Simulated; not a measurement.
**Simulated STM of Pd(110)-(1x2)-Sb surface alloy**

Wanted: filled- and empty-state images of Pd(110)-(1x2)-Sb surface alloy.

Main program and level: unnamed code; plane-wave DFT, PBE-D3(BJ), built-in PAW, in the first sound run; inputs show where later runs differ.

Report form: the programs' logs are mostly left out.

### 1. The structure

The cell holds 10 atoms: 9 Pd and 1 Sb. Its edges and angles: a = 7.780 Å, b = 2.751 Å, c = 22.801 Å, α = 90.0°, β = 90.0°, γ = 90.0°. Vacuum lies along c.

### 2. Relaxation

The structure is relaxed first, because levels and dipoles at a surface follow the positions of the outer atoms.

input.yaml reads:

```yaml
crystal:
  lattice:
    - [7.78, 0.0, 0.0]
    - [0.0, 2.7506453788, 0.0]
    - [0.0, 0.0, 22.8012907576]
  atoms:
    - { symbol: Pd, position: [0.0, 0.0, 0.3727859133] }
    - { symbol: Pd, position: [0.5, 0.0, 0.3727859133] }
    - { symbol: Pd, position: [0.25, 0.5, 0.4331036692] }
    - { symbol: Pd, position: [0.75, 0.5, 0.4331036692] }
    - { symbol: Pd, position: [0.0, 0.0, 0.4934214251] }
    - { symbol: Pd, position: [0.5, 0.0, 0.4934214251] }
    - { symbol: Pd, position: [0.25, 0.5, 0.5537391809] }
    - { symbol: Pd, position: [0.75, 0.5, 0.5537391809] }
    - { symbol: Pd, position: [0.0, 0.0, 0.6140569368] }
    - { symbol: Sb, position: [0.5, 0.0, 0.6272140867] }
kpoints:
  mp_grid: { grid: [4, 10, 1] }
hamiltonian:
  xc: pbe
  dispersion: d3bj
scf:
  occupations: { method: fermi_dirac, width: 0.1 }
  convergence: { dr2_threshold: 1.0e-08 }
efield:
  axis: 3
  dipole_correction: true
  ramp_position: 0.97
  ramp_width: 0.06
relax:
  f_tol: 0.015
  max_steps: 90
  constraints: [{ sites: [0, 1, 2, 3] }]
output:
  write_potential: true
  write_density: true
  volumetric_format: npy
```

Started as:

```bash
dft run input.yaml --threads 4 --pin off --max-ram 6144MiB --backend cpu --events-out ev --progress --plain --runs-dir out
```

It took 2.3 min on 4 threads of Arm Neoverse V1, shared host; peak memory 1.6 GiB.

Step by step:

| step | energy less that of the first step (eV) | largest force component (eV/Å) |
| --- | --- | --- |
| 1 | 0.0000 | 1.4591 |
| 2 | -0.3337 | 0.2213 |
| 3 | -0.3486 | 0.0767 |
| 4 | -0.3496 | 0.0181 |
| 5 | -0.3497 | 0.0067 |

The run keeps the 4 symmetry operations that it works with, so distortions that break them were not tested.

The atoms that moved most (Å):

| atom | dx | dy | dz | length |
| --- | --- | --- | --- | --- |
| Sb10 | 0.000 | 0.000 | -0.264 | 0.264 |
| Pd7 | 0.010 | 0.000 | 0.110 | 0.110 |
| Pd8 | -0.010 | 0.000 | 0.110 | 0.110 |
| Pd6 | 0.000 | 0.000 | 0.012 | 0.012 |
| Pd9 | 0.000 | 0.000 | -0.010 | 0.010 |

This step gave:

| Item | Value |
| --- | --- |
| energy at zero smearing | -69242.0078 eV |
| work function, upper face | 4.367 eV |
| work function, lower face | 4.795 eV |
| dipole along the normal | 0.05067 e·Å |
| step between the vacuum levels | -0.4284 eV |

The relaxation took 5 steps and lowered the energy by 0.35 eV; the largest force on the free atoms ends at 0.0067 eV/Å.

The work function of the upper face is 4.37 eV.

### 3. Band densities for the images

This step: plane-wave DFT, PBE-D3(BJ), built-in PAW; Tersoff-Hamann images.

In the Tersoff-Hamann model the current follows the density of the states between the Fermi level and the bias, at the tip's place. That density is a faint tail, so the mesh is dense, empty bands are added and converged tightly, and narrow windows give the spectrum.

input.yaml reads:

```yaml
crystal:
  lattice:
    - [7.78, 0.0, 0.0]
    - [0.0, 2.7506453788, 0.0]
    - [0.0, 0.0, 22.8012907576]
  atoms:
    - { symbol: Pd, position: [0.0, 0.0, 0.3727859133] }
    - { symbol: Pd, position: [0.5, 0.0, 0.3727859133] }
    - { symbol: Pd, position: [0.25, 0.5, 0.4331036692] }
    - { symbol: Pd, position: [0.75, 0.5, 0.4331036692] }
    - { symbol: Pd, position: [0.0, 0.0, 0.493634832] }
    - { symbol: Pd, position: [0.5, 0.0, 0.493968162] }
    - { symbol: Pd, position: [0.2512425296, 0.5, 0.5585665238] }
    - { symbol: Pd, position: [0.7487574704, 0.5, 0.5585665238] }
    - { symbol: Pd, position: [0.0, 0.0, 0.6136238487] }
    - { symbol: Sb, position: [0.5, 0.0, 0.6156575063] }
kpoints:
  mp_grid: { grid: [8, 22, 1] }
hamiltonian:
  xc: pbe
  dispersion: d3bj
scf:
  occupations: { method: fermi_dirac, width: 0.05 }
  convergence: { dr2_threshold: 1.0e-09 }
  n_extra_bands: 22
efield:
  axis: 3
  dipole_correction: true
  ramp_position: 0.97
  ramp_width: 0.06
output:
  band_densities:
    - { e_range: [-0.05, 0] }
    - { e_range: [-0.4, 0] }
    - { e_range: [-1.2, 0] }
    - { e_range: [0, 0.05] }
    - { e_range: [0, 0.4] }
    - { e_range: [0, 1.2] }
    - { e_range: [-2.0, -1.8] }
    - { e_range: [-1.8, -1.6] }
    - { e_range: [-1.6, -1.4] }
    - { e_range: [-1.4, -1.2] }
    - { e_range: [-1.2, -1.0] }
    - { e_range: [-1.0, -0.8] }
    - { e_range: [-0.8, -0.6] }
    - { e_range: [-0.6, -0.4] }
    - { e_range: [-0.4, -0.2] }
    - { e_range: [-0.2, 0.0] }
    - { e_range: [0.0, 0.2] }
    - { e_range: [0.2, 0.4] }
    - { e_range: [0.4, 0.6] }
    - { e_range: [0.6, 0.8] }
    - { e_range: [0.8, 1.0] }
    - { e_range: [1.0, 1.2] }
    - { e_range: [1.2, 1.4] }
    - { e_range: [1.4, 1.6] }
    - { e_range: [1.6, 1.8] }
    - { e_range: [1.8, 2.0] }
  band_residual_tolerance: 0.0001
  dos: { projected: true, e_range: [-5, 4] }
  write_potential: true
  write_density: true
  volumetric_format: npy
```

The job ended after 2.8 min (4 threads; peak memory 3.5 GiB; 11 min of CPU time).

This step gave:

| Property | Result |
| --- | --- |
| energy at zero smearing | -69241.9478 eV |
| work function, upper face | 4.384 eV |
| work function, lower face | 4.828 eV |
| dipole along the normal | 0.05252 e·Å |
| decay constant at -0.05 V | 1.130 Å⁻¹ |
| decay constant at -0.4 V | 1.147 Å⁻¹ |
| decay constant at -1.2 V | 1.216 Å⁻¹ |
| decay constant at +0.05 V | 1.147 Å⁻¹ |
| decay constant at +0.4 V | 1.124 Å⁻¹ |
| decay constant at +1.2 V | 1.056 Å⁻¹ |
| step between the vacuum levels | -0.4441 eV |

Tip height over the top atom over a1 and a2. Constant current at the density 2.438e-06 e/Å^3, sample bias +0.05 V.

Values in Å, 12 rows by 16 columns, each cell a mean:
```
3.51 3.49 3.46 3.43 3.46 3.53 3.62 3.68 3.69 3.66 3.58 3.50 3.44 3.44 3.47 3.50
3.49 3.48 3.45 3.42 3.44 3.52 3.60 3.66 3.68 3.65 3.57 3.48 3.43 3.43 3.46 3.49
3.47 3.45 3.43 3.40 3.43 3.49 3.58 3.64 3.66 3.62 3.55 3.46 3.41 3.41 3.44 3.46
3.44 3.43 3.40 3.38 3.40 3.47 3.55 3.61 3.63 3.59 3.52 3.44 3.39 3.38 3.41 3.43
3.42 3.40 3.38 3.36 3.38 3.45 3.53 3.59 3.60 3.57 3.50 3.42 3.37 3.37 3.39 3.41
3.40 3.39 3.37 3.35 3.37 3.44 3.52 3.58 3.59 3.56 3.49 3.41 3.36 3.36 3.38 3.40
3.41 3.40 3.37 3.36 3.38 3.44 3.53 3.58 3.60 3.57 3.49 3.41 3.36 3.36 3.38 3.40
3.43 3.42 3.39 3.37 3.39 3.46 3.55 3.60 3.62 3.58 3.51 3.43 3.38 3.38 3.40 3.42
3.46 3.44 3.41 3.39 3.41 3.48 3.57 3.63 3.64 3.61 3.53 3.45 3.40 3.40 3.43 3.45
3.49 3.47 3.44 3.41 3.44 3.51 3.60 3.66 3.67 3.64 3.56 3.48 3.42 3.42 3.45 3.48
3.51 3.49 3.46 3.43 3.45 3.52 3.61 3.67 3.69 3.66 3.58 3.49 3.43 3.44 3.47 3.50
3.51 3.50 3.46 3.44 3.46 3.53 3.62 3.68 3.70 3.66 3.59 3.50 3.44 3.44 3.48 3.51
```
Columns: a1 from 0 to 0.963; rows upwards: a2 from 0 to 0.95.

Tip height over the top atom over a1 and a2. Constant current at the density 2.664e-05 e/Å^3, sample bias +0.4 V.

Ten even steps from '0' (3.40 Å) to '9' (3.60 Å):
```
988653333568999986533335688
987653223567899876532235678
887643223467888876432234678
877542222456788765422224577
776532112345677654321123567
765432111245566554211123456
665421001234555543210012456
655321000123444432100012355
554321000123344332100012345
554320000122333322100002345
554321000123344332100012345
655321000123444432100012355
665421001234555543210012456
765432111245566554211123456
776532112345677654321123567
877542222456788765422224577
887643223467888876432234678
987653223567899876532235678
988653333568999986533335688
998653334578999987543335689
```
Columns: a1 from 0 to 0.963; rows upwards: a2 from 0 to 0.95.

Tip height over the top atom over a1 and a2. Constant current at the density 1.621e-04 e/Å^3, sample bias +1.2 V.

Values in Å, 12 rows by 16 columns, each cell a mean:
```
3.63 3.58 3.49 3.37 3.34 3.42 3.54 3.63 3.64 3.60 3.49 3.38 3.34 3.42 3.53 3.61
3.63 3.58 3.49 3.37 3.33 3.41 3.53 3.62 3.64 3.59 3.48 3.37 3.33 3.42 3.53 3.61
3.62 3.57 3.48 3.36 3.32 3.39 3.52 3.61 3.63 3.58 3.47 3.36 3.32 3.41 3.52 3.60
3.61 3.57 3.47 3.35 3.31 3.38 3.51 3.59 3.61 3.56 3.45 3.34 3.31 3.40 3.51 3.59
3.61 3.56 3.47 3.34 3.30 3.37 3.49 3.58 3.60 3.55 3.44 3.33 3.30 3.39 3.51 3.59
3.61 3.56 3.46 3.34 3.29 3.36 3.49 3.57 3.59 3.55 3.43 3.32 3.29 3.39 3.51 3.59
3.61 3.56 3.47 3.34 3.29 3.36 3.49 3.58 3.60 3.55 3.44 3.33 3.29 3.39 3.51 3.59
3.61 3.57 3.47 3.34 3.30 3.37 3.50 3.59 3.61 3.56 3.45 3.34 3.30 3.40 3.51 3.59
3.62 3.57 3.48 3.35 3.31 3.39 3.51 3.60 3.62 3.57 3.46 3.35 3.31 3.41 3.52 3.60
3.62 3.58 3.48 3.36 3.33 3.40 3.53 3.61 3.63 3.59 3.48 3.36 3.33 3.41 3.53 3.60
3.63 3.58 3.49 3.37 3.34 3.41 3.54 3.62 3.64 3.60 3.49 3.37 3.33 3.42 3.53 3.61
3.63 3.59 3.49 3.37 3.34 3.42 3.54 3.63 3.65 3.60 3.49 3.38 3.34 3.42 3.53 3.61
```
Columns: a1 from 0 to 0.963; rows upwards: a2 from 0 to 0.95.

Tip height over the top atom over a1 and a2. Constant current at the density 7.845e-05 e/Å^3, sample bias -1.2 V.

Ten even steps from '0' (3.29 Å) to '9' (3.69 Å):
```
666532112468999986421123566
666532112468999986421123566
665532112467999976421123556
665432112357899875321123456
665432101357899875310123456
665431001357888875310013456
655431001356788765310013455
655431001246788764210013455
655421000246788764200012455
555421000246788764200012455
655421000246788764200012455
655431001246788764210013455
655431001356788765310013455
665431001357888875310013456
665432101357899875310123456
665432112357899875321123456
665532112467999976421123556
666532112468999986421123566
666532112468999986421123566
666532112468999986421123566
```
Columns: a1 from 0 to 0.963; rows upwards: a2 from 0 to 0.95.

Density over a1 and a2. Constant height 3.5 Å over the top atom, sample bias +0.05 V.

Ten even steps from '_' (1.79 × 1e-6 e/Å³) to '@' (4.02 × 1e-6 e/Å³):
```
----::::........::==++##@@@@@@@@##++==::........::::--
----::::........::--++##%%@@@@%%##++--::........::::--
::::::..........::--++**%%@@@@%%**++--::..........::::
::::::....____..::--==**##%%%%##**==--::..____....::::
::......______....::==++########++==::....______......
........________..::--++********++--::..________......
......__________..::--==++****++==--::..__________....
..______________..::--==++++++++==--::..______________
__________________..::==++++++++==::..________________
__________________..::====++++====::..________________
__________________..::==++++++++==::..________________
..______________..::--==++++++++==--::..______________
......__________..::--==++****++==--::..__________....
........________..::--++********++--::..________......
::......______....::==++########++==::....______......
::::::....____..::--==**##%%%%##**==--::..____....::::
::::::..........::--++**%%@@@@%%**++--::..........::::
----::::........::--++##%%@@@@%%##++--::........::::--
----::::........::==++##@@@@@@@@##++==::........::::--
----::::........::==++##@@@@@@@@##++==::........::::--
```
Columns: a1 from 0 to 0.963; rows upwards: a2 from 0 to 0.95.

Table of local density of states 4 A over the top atom by energy, zero at the Fermi level; values in e/(Å³ eV):

| energy (eV) | mean over the cell | over Sb (atom 10) | over Pd (atom 9) |
| --- | --- | --- | --- |
| -1.90 | 4.1e-6 | 9.2e-6 | 2.9e-6 |
| -1.70 | 4.9e-6 | 1.1e-5 | 3.3e-6 |
| -1.50 | 8.0e-6 | 1.5e-5 | 1.0e-5 |
| -1.30 | 1.1e-5 | 1.5e-5 | 1.7e-5 |
| -1.10 | 1.2e-5 | 1.8e-5 | 1.5e-5 |
| -0.90 | 1.9e-5 | 2.6e-5 | 2.3e-5 |
| -0.70 | 2.4e-5 | 4.4e-5 | 2.6e-5 |
| -0.50 | 1.9e-5 | 3.5e-5 | 1.5e-5 |
| -0.30 | 1.3e-5 | 1.7e-5 | 1.6e-5 |
| -0.10 | 2.9e-5 | 3.5e-5 | 3.6e-5 |
| -0.03 | 4.1e-5 | 4.6e-5 | 5.6e-5 |
| 0.03 | 1.6e-5 | 2.3e-5 | 1.5e-5 |
| 0.10 | 2.7e-5 | 3.6e-5 | 2.9e-5 |
| 0.30 | 1.7e-5 | 1.3e-5 | 2.3e-5 |
| 0.50 | 5.1e-5 | 3.1e-5 | 9.1e-5 |
| 0.70 | 5.2e-5 | 5.6e-5 | 9.6e-5 |
| 0.90 | 7.3e-5 | 1.3e-4 | 6.4e-5 |
| 1.10 | 6.4e-5 | 9.7e-5 | 6.1e-5 |
| 1.30 | 5.7e-5 | 7.7e-5 | 7.8e-5 |
| 1.50 | 7.6e-5 | 1.3e-4 | 5.9e-5 |
| 1.70 | 6.0e-5 | 5.5e-5 | 8.6e-5 |
| 1.90 | 8.5e-5 | 1.2e-4 | 7.4e-5 |

States from 0 to 1.2 eV. The planar mean of the window's density by height over the top atom:

| height over the top atom (Å) | planar mean of the window's density (e/Å³) |
| --- | --- |
| 1.50 | 0.00828 |
| 1.75 | 0.00533 |
| 2.00 | 0.00333 |
| 2.25 | 0.00205 |
| 2.50 | 0.00125 |
| 2.75 | 7.6e-4 |
| 3.00 | 4.6e-4 |
| 3.25 | 2.7e-4 |
| 3.50 | 1.6e-4 |
| 3.75 | 9.6e-5 |
| 4.00 | 5.7e-5 |
| 4.25 | 3.3e-5 |
| 4.50 | 2.0e-5 |
| 4.75 | 1.1e-5 |
| 5.00 | 6.7e-6 |
| 5.25 | 3.9e-6 |
| 5.50 | 2.3e-6 |
| 5.75 | 1.3e-6 |
| 6.00 | 7.9e-7 |
| 6.25 | 4.6e-7 |
| 6.50 | 2.7e-7 |
| 6.75 | 1.6e-7 |
| 7.00 | 9.4e-8 |

Projected DOS per atom over height of the atomic layer and energy from the Fermi level. Layers: Pd2 Pd2 Pd2 Pd2 SbPd from below.

Values in states/eV, 22 rows by 5 columns, each cell a mean:
```
0.02 0.02 0.02 0.03 0.11
0.02 0.02 0.02 0.03 0.08
0.02 0.02 0.03 0.05 0.15
0.02 0.04 0.03 0.06 0.18
0.03 0.04 0.04 0.06 0.17
0.04 0.04 0.07 0.08 0.25
0.06 0.07 0.13 0.14 0.43
0.08 0.09 0.14 0.13 0.32
0.14 0.16 0.19 0.22 0.40
1.78 1.74 1.36 0.81 0.95
2.89 2.35 1.70 1.35 1.39
2.85 2.26 1.64 1.74 1.77
2.84 1.68 2.09 1.61 1.68
2.64 1.40 1.61 1.62 1.58
2.39 1.58 1.82 1.77 1.31
2.40 2.10 2.40 2.22 1.53
2.09 2.17 1.80 2.12 0.98
1.84 2.72 1.54 2.08 1.05
0.78 1.56 1.33 1.93 1.00
0.81 1.92 2.21 2.31 0.84
0.43 1.63 2.79 1.80 0.74
0.24 0.73 1.17 1.55 0.64
```
Columns: height of the atomic layer (Å) from 8.5 to 14.0 (not evenly spaced); rows upwards: energy from the Fermi level (eV) from -4.97 to 3.92.

Band density in the ca plane at fractional y = 0.000, with atoms of Pd and Sb within 0.2 Å of it.

Ten steps, logarithmic in the rise over the least value, from '0' (0.00 Å⁻³) to '9' (0.10 Å⁻³), each cell a mean:
```
00135799862269898513688764210000000000000000
00124578641146665311467642100000000000000000
00012355310012232100134321100000000000000000
00001222101100011000011110000000000000000000
00000110011110000011100000000000000000000000
00000110001110000011100000000000000000000000
00001121000100110011111111000000000000000000
00012343210013333101111221100000000000000000
00013566531147776301111232100000000000000000
00013678741148997311112133210000000000000000
00013589741147997311112223210000000000000000
00013577641148887311111232100000000000000000
00012455420135554201111222100000000000000000
00001222100001121001111111000000000000000000
00000111001110000011100000000000000000000000
00000110011110000011100000000000000000000000
00001111011110000001001110000000000000000000
00012333200000121100023221000000000000000000
00013566520124444201356532100000000000000000
00124789751258777412578653100000000000000000
00136899972379999513789874210000000000000000
```
Columns run along c (16.0 Å, from fractional 0.26 to 0.97 of the cell), rows up along a (7.8 Å). Atoms in or near the plane, at fractional coordinates: Pd at (0.37, 0.00), Pd at (0.37, 0.50), Pd at (0.49, 0.00), Pd at (0.49, 0.50), Pd at (0.61, 0.00), Sb at (0.62, 0.50).

Band density in the ca plane at fractional y = 0.000, with atoms of Pd and Sb within 0.2 Å of it.

Values in Å⁻³, 11 rows by 16 columns, each cell a mean:
```
0.00 0.05 0.38 0.10 0.10 0.38 0.05 0.14 0.21 0.02 0.00 0.00 0.00 0.00 0.00 0.00
0.00 0.01 0.04 0.01 0.01 0.04 0.01 0.01 0.03 0.00 0.00 0.00 0.00 0.00 0.00 0.00
0.00 0.00 0.00 0.01 0.00 0.00 0.00 0.00 0.00 0.00 0.00 0.00 0.00 0.00 0.00 0.00
0.00 0.01 0.02 0.00 0.00 0.01 0.00 0.00 0.00 0.00 0.00 0.00 0.00 0.00 0.00 0.00
0.00 0.05 0.30 0.09 0.05 0.21 0.02 0.00 0.01 0.01 0.00 0.00 0.00 0.00 0.00 0.00
0.00 0.08 0.61 0.20 0.09 0.37 0.04 0.01 0.01 0.01 0.00 0.00 0.00 0.00 0.00 0.00
0.00 0.03 0.17 0.05 0.03 0.12 0.01 0.00 0.01 0.01 0.00 0.00 0.00 0.00 0.00 0.00
0.00 0.01 0.01 0.00 0.00 0.00 0.00 0.00 0.00 0.00 0.00 0.00 0.00 0.00 0.00 0.00
0.00 0.00 0.01 0.01 0.00 0.00 0.00 0.00 0.00 0.00 0.00 0.00 0.00 0.00 0.00 0.00
0.00 0.02 0.09 0.02 0.02 0.09 0.01 0.03 0.06 0.01 0.00 0.00 0.00 0.00 0.00 0.00
0.00 0.07 0.50 0.16 0.16 0.51 0.07 0.22 0.29 0.02 0.00 0.00 0.00 0.00 0.00 0.00
```
Columns run along c (16.0 Å, from fractional 0.26 to 0.97 of the cell), rows up along a (7.8 Å). Atoms in or near the plane, at fractional coordinates: Pd at (0.37, 0.00), Pd at (0.37, 0.50), Pd at (0.49, 0.00), Pd at (0.49, 0.50), Pd at (0.61, 0.00), Sb at (0.62, 0.50).

(Part 1 of 2 ends here.)

[Logs are printed without paths, hosts, clocks, repeated set-up lines and the standing remarks that a program may print on its own settings, such as how far it seeks lower states.]

[Hosts, paths, dates, database ids (printed as entryN), source tags and the programs' standing remarks are cut or masked in the printed files.]
